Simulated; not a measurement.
Records of electronic-structure calculations.

```json
{"subject": "Lattice dynamics of LaBr3 (model cell, started as ReO3 type)", "lattice_ang": [[5.8714, 0.0, -0.0], [0.0, 5.8714, -0.0], [-0.0, -0.0, 5.8714]], "atoms": [["La", 1.0, 0.0, 1.0], ["Br", 0.5, 1.0, 1.0], ["Br", 0.0, 0.5, 1.0], ["Br", 0.0, 0.0, 0.5]], "method": "DFT r2SCAN, scalar-relativistic, plane waves, PAW", "program": "unnamed code", "settings_of_one_run": "cutoff 500 eV, 6×6×6 k-mesh, fixed occupations", "cost": "1 run, 2.9 min in all on 4 threads of Arm Neoverse V2, shared host (the runs of this entry)", "notes": "The structure was built from a prototype and need not be the compound’s stable phase. Spin-orbit coupling is left out, which can matter for the heavy elements here. The starting cell was built on a prototype and not taken from a measurement, so the phase need not exist. With the macroscopic field of the longitudinal modes the top of the zone-centre spectrum lies at 215 cm⁻¹, against 148 cm⁻¹ without it. These are harmonic frequencies at zero temperature: anharmonic shifts, linewidths and thermal expansion are left out.", "results": {"space_group_within_0p01_a": "Pm-3m", "volume_per_atom": "50.6 Å³", "gap_on_the_k_mesh": "3.99 eV", "highest_optical_mode_at_the_zone_centre_no_lo_to_term": "148 cm⁻¹", "top_of_the_zone_centre_spectrum_with_the_field": "215 cm⁻¹", "lowest_optical_zone_centre_mode": "27.3 cm⁻¹", "mean_high_frequency_dielectric_constant": "2.84", "mean_static_dielectric_constant": "10.3", "largest_born_charge_third_of_the_trace": "4.44 e", "imaginary_modes_at_gamma_the_only_wavevector_solved": "none"}}
```

[Logs are printed without paths, hosts, clocks, repeated set-up lines and the standing remarks that a program may print on its own settings, such as how far it seeks lower states.]

[Hosts, paths, dates, database ids (printed as entryN), source tags and the programs' standing remarks are cut or masked in the printed files.]
